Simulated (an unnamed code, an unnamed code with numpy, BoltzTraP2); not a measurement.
# CuAgI2 (invented, CuAu-ordered zincblende type): band edges, effective masses and transport, part 2 of 3

Wanted: the gap, valleys, effective masses and constant-relaxation-time transport of CuAgI2 (invented, CuAu-ordered zincblende type).

unnamed code; DFT PBE, scalar-relativistic, plane waves, PAW.

So far, gap on the ground-state mesh (eV): step 2 (a first look on a coarse mesh) 0.931; step 3 (rough relaxation) 1.01; step 6 (bands over the whole zone) 1.01; step 7 (curvature at the band edges) 1.01.

## Step 8: Boltzmann transport at constant relaxation time

The bands are interpolated by star functions and summed on a fine mesh. With rigid bands and one relaxation time τ, the Seebeck coefficient is free of τ and the conductivities scale with it.

This step: DFT PBE, scalar-relativistic, plane waves, PAW (unnamed code with numpy post-processing).

Numbers from this step:

```
hole density-of-states mass at 300 K     : 2.08 m_e, all valleys
electron density-of-states mass at 300 K : 0.161 m_e, all valleys; rough where light
gap used                                 : 1.010 eV
```

Rigid bands, constant relaxation time; rows that the mesh does not resolve are left out; y agrees with x. Transport, by row, the first 40 of 44 rows:

```
T (K)  doping (cm^-3, + holes)  mu - E_VBM (eV)  S x (uV/K)  S z (uV/K)  sigma/tau x (1/(Ω m s))  sigma/tau z (1/(Ω m s))  kappa_e/tau x (W/(m K s))  kappa_e/tau z (W/(m K s))  S² sigma/tau x (W/(m K² s))  S² sigma/tau z (W/(m K² s))  R_H, B along z (cm³/C)  Lorenz number (1e-8 V²/K²)  conductivity mass (m_e)  minority/majority carriers  mean S with tau ~ 1/DOS (uV/K)
  300                 -1.00e21            2.104       -10.6       -10.4                  5.06e19                  5.42e19                    3.73e14                    3.99e14                       5.68e9                       5.87e9                -0.00511                        2.46                    0.544                    3.40e-37                             8.5
  300                 -3.00e20            1.662       -16.8       -17.5                  2.39e19                  2.50e19                    1.74e14                    1.80e14                       6.74e9                       7.65e9                 -0.0201                        2.41                    0.348                    3.00e-29                            -1.3
  300                 -1.00e20            1.384       -27.9       -29.8                  1.07e19                  1.07e19                    7.67e13                    7.74e13                       8.32e9                       9.52e9                 -0.0619                         2.4                    0.264                    4.20e-24                            -9.5
  300                 -3.00e19            1.199       -54.8       -54.1                  3.97e18                  3.96e18                    2.75e13                    2.76e13                      1.19e10                      1.16e10                  -0.208                        2.32                    0.213                    1.80e-20                             -27
  300                 -1.00e18            1.002      -261.1      -260.8                  1.63e17                  1.64e17                    9.17e11                    9.21e11                      1.11e10                      1.11e10                   -6.24                        1.88                    0.173                    1.10e-15                          -216.7
  300                 -1.00e17            0.938      -454.9      -454.5                  1.65e16                  1.65e16                    9.04e10                    9.09e10                       3.41e9                       3.42e9                   -62.5                        1.83                    0.171                    1.30e-13                          -407.8
  300                  1.00e17           0.1712       802.9       803.6                  2.65e15                  2.42e15                    1.62e10                    1.54e10                       1.71e9                       1.57e9                    41.3                        2.07                     1.09                    1.30e-13                           727.9
  300                  1.00e18           0.1116       604.6       605.4                  2.65e16                  2.42e16                    1.62e11                    1.54e11                       9.69e9                       8.89e9                    4.13                        2.07                     1.09                    1.30e-15                           529.7
  300                  3.00e18           0.0829       510.2       511.1                  7.95e16                  7.27e16                    4.87e11                    4.61e11                      2.07e10                      1.90e10                    1.37                        2.07                     1.09                    1.50e-16                           435.6
  300                  1.00e19           0.0511       407.5       408.8                  2.65e17                  2.42e17                    1.63e12                    1.53e12                      4.40e10                      4.04e10                   0.412                        2.07                      1.1                    1.30e-17                           333.7
  300                  3.00e19           0.0206       315.8       317.9                  7.92e17                  7.22e17                    4.87e12                    4.57e12                      7.90e10                      7.30e10                   0.137                        2.07                      1.1                    1.30e-18                           244.3
  300                  1.00e20          -0.0172       221.3       224.7                  2.62e18                  2.39e18                    1.62e13                    1.49e13                      1.28e11                      1.21e11                  0.0417                        2.07                     1.11                    9.20e-20                           157.7
  300                  3.00e20          -0.0622       145.1         148                  7.71e18                  7.16e18                    4.86e13                    4.39e13                      1.62e11                      1.57e11                  0.0148                        2.08                     1.12                    5.30e-21                            97.7
  300                  1.00e21          -0.1413        79.5        75.8                  2.48e19                  2.33e19                    1.67e14                    1.50e14                      1.56e11                      1.34e11                 0.00487                        2.21                     1.16                    7.50e-23                            47.7
  600                 -3.00e20            1.655       -32.8       -34.8                  2.36e19                  2.47e19                    3.39e14                    3.54e14                      2.54e10                      2.98e10                 -0.0202                        2.39                    0.353                    1.10e-14                            -3.1
  600                 -1.00e20            1.375       -56.5       -58.1                  1.04e19                  1.05e19                    1.44e14                    1.47e14                      3.34e10                      3.55e10                 -0.0624                        2.31                    0.269                    7.20e-12                             -21
  600                 -3.00e19            1.184      -105.2      -105.3                  3.81e18                  3.81e18                    4.86e13                    4.90e13                      4.21e10                      4.22e10                   -0.21                        2.13                    0.222                    9.70e-10                           -61.4
  600                 -1.00e19            1.076      -172.5      -172.5                  1.39e18                  1.39e18                    1.65e13                    1.65e13                      4.14e10                      4.14e10                  -0.631                        1.98                    0.202                     2.40e-8                          -125.4
  600                 -3.00e18           0.9925      -263.9      -263.8                  4.36e17                  4.36e17                    4.92e12                    4.94e12                      3.03e10                      3.03e10                    -2.1                        1.89                    0.194                     3.90e-7                          -214.3
  600                 -1.00e18           0.9293      -354.7      -354.5                  1.47e17                  1.48e17                    1.64e12                    1.64e12                      1.85e10                      1.85e10                   -6.31                        1.85                    0.191                     4.00e-6                          -303.9
  600                 -1.00e17           0.8073      -551.1      -550.9                  1.48e16                  1.48e16                    1.66e11                    1.67e11                       4.50e9                       4.51e9                   -63.1                        1.87                     0.19                     4.20e-4                          -499.9
  600                  1.00e17           0.4058       901.3       897.6                  2.52e15                  2.31e15                    4.59e10                    4.10e10                       2.05e9                       1.86e9                    43.7                        3.01                     1.15                     4.30e-4                           616.2
  600                  1.00e18           0.2867       708.2         705                  2.51e16                  2.30e16                    2.88e11                    2.40e11                      1.26e10                      1.14e10                    4.49                        1.86                     1.15                     4.30e-6                           637.4
  600                  3.00e18           0.2298       613.7       610.4                  7.54e16                  6.91e16                    8.61e11                    7.16e11                      2.84e10                      2.57e10                     1.5                        1.85                     1.15                     4.70e-7                           545.1
  600                  1.00e19           0.1671       510.2       506.9                  2.51e17                  2.30e17                    2.87e12                    2.38e12                      6.54e10                      5.92e10                   0.449                        1.85                     1.15                     4.20e-8                           442.2
  600                  3.00e19           0.1091       416.3       412.9                  7.53e17                  6.90e17                    8.60e12                    7.14e12                      1.30e11                      1.18e11                    0.15                        1.85                     1.16                     4.60e-9                           349.1
  600                  1.00e20           0.0428       315.1       311.3                  2.50e18                  2.29e18                    2.87e13                    2.37e13                      2.48e11                      2.22e11                  0.0453                        1.85                     1.16                    3.80e-10                           250.4
  600                  3.00e20           -0.025       226.9       221.8                  7.42e18                  6.80e18                    8.61e13                    7.07e13                      3.82e11                      3.34e11                  0.0154                        1.87                     1.17                    3.40e-11                           167.6
  600                  1.00e21           -0.122       140.5       131.4                  2.40e19                  2.16e19                    2.88e14                    2.32e14                      4.73e11                      3.73e11                  0.0047                        1.94                     1.22                    1.60e-12                            89.5
  900                 -3.00e20            1.643       -49.5         -52                  2.32e19                  2.42e19                    4.90e14                    5.12e14                      5.69e10                      6.56e10                 -0.0204                        2.35                    0.359                     1.10e-9                              -6
  900                 -1.00e20            1.359       -83.9       -86.1                  1.01e19                  1.02e19                    2.00e14                    2.05e14                      7.12e10                      7.59e10                  -0.063                        2.21                    0.277                     1.30e-7                           -35.4
  900                 -3.00e19            1.157        -147        -148                  3.60e18                  3.61e18                    6.53e13                    6.65e13                      7.78e10                      7.90e10                  -0.212                        2.03                    0.235                     5.90e-6                           -93.4
  900                 -1.00e19            1.032      -224.2      -224.8                  1.29e18                  1.29e18                    2.22e13                    2.25e13                      6.49e10                      6.53e10                  -0.638                        1.92                    0.218                     8.90e-5                          -168.8
  900                 -3.00e18           0.9229      -320.3      -320.8                  4.00e17                  4.00e17                    6.87e12                    6.94e12                      4.10e10                      4.12e10                   -2.12                        1.92                    0.212                      0.0012                          -264.2
  900                 -1.00e18           0.8338      -409.2      -409.9                  1.36e17                  1.36e17                    2.84e12                    2.80e12                      2.28e10                      2.29e10                   -6.29                        2.31                    0.209                       0.011                          -355.4
  900                 -1.00e17           0.6934      -460.7      -473.2                  2.45e16                  2.44e16                    3.76e12                    3.35e12                       5.20e9                       5.46e9                   -32.5                        16.4                        -                        0.41                          -506.2
  900                  1.00e17           0.6243      -176.8      -219.7                  1.34e16                  1.30e16                    6.36e12                    5.75e12                       4.19e8                       6.26e8                   -42.6                        51.6                        -                        0.41                            -573
  900                  1.00e18           0.4858       666.8       643.6                  2.54e16                  2.27e16                    3.65e12                    3.47e12                      1.13e10                       9.39e9                    1.85                        16.3                     1.16                       0.012                          -420.2
  900                  3.00e18           0.4014       658.6         645                  7.13e16                  6.31e16                    2.27e12                    1.94e12                      3.09e10                      2.63e10                     1.4                        3.51                     1.23                      0.0013                           196.4
  900                  1.00e19           0.3078       565.7       553.3                  2.36e17                  2.08e17                    4.04e12                    2.99e12                      7.54e10                      6.38e10                   0.452                        1.81                     1.24                     1.20e-4                           450.4
```

Mean of the diagonal. Table of Seebeck coefficient by p-type doping:

```
p-type doping (cm^-3)  300 K (μV/K)  600 K (μV/K)  900 K (μV/K)
               1.0e17           803           900          -191
               1.0e18           605           707           659
               3.0e18           510           613           654
               1.0e19           408           509           562
               3.0e19           316           415           468
               1.0e20           222           314           366
               3.0e20           146           225           274
               1.0e21          78.3           138           179
```

The density of states has structure finer than the step of the table below, so its rows give means over 0.2 eV, whole bins alone (the curve runs from -1.5 to 2.5 eV). Peaks (eV: height): -1.42: 37.0, -1.22: 13.9.

The density of states by energy, zero at the valence-band maximum; means over each step:

```csv
energy (eV),density of states (states/eV/cell)
-1.4,11.0
-1.2,9.91
-1.0,9.04
-0.8,7.63
-0.6,5.61
-0.4,4.60
-0.2,1.91
0.0,0.328
0.2,0
0.4,0
0.6,0
0.8,0
1.0,0.00590
1.2,0.0335
1.4,0.0668
1.6,0.110
1.8,0.164
2.0,0.247
2.2,0.477
2.4,1.25
```

The hot, lightly doped rows show conduction by both carriers. Its onset is set by the gap, which a semilocal level does not get right.

Settings: bands on 14×14×10 points, 1391 star functions (5 a point), sums on 81×81×55; no shift of the gap.

The thermal density-of-states mass of electrons, 0.16 mₑ, agrees with 0.15 mₑ from the curvature and the valley count.

Measured cost of this study's runs, whether or not they are used above (unnamed code, PBE, CuAgI2, 4 atoms, cutoff 420 eV), all on 2 threads of Arm Neoverse V2, shared host:

| run | k-mesh | dense mesh | runs | wall time |
| --- | --- | --- | --- | --- |
| SCF | 4×4×4 | – | 1 | 4.4 s |
| cell relaxation | 4×4×4 | – | 1 | 20 s |
| cell relaxation | 6×6×4 | – | 2 | 18 to 51 s each |
| SCF, dense-mesh levels and bands, from a saved state | 6×6×4 | 14×14×10 | 1 | 60 s |
| SCF and states at listed k-points, from a saved state | 6×6×4 | – | 1 | 38 s |

(Continued in part 3 of 3.)

[Launcher and loader lines and one remark on files are left out of these logs.]

[Logs are printed without paths, hosts, clocks, repeated set-up lines and the standing remarks that a program may print on its own settings, such as how far it seeks lower states.]

[Hosts, paths, dates, database ids (printed as entryN), source tags and the programs' standing remarks are cut or masked in the printed files.]
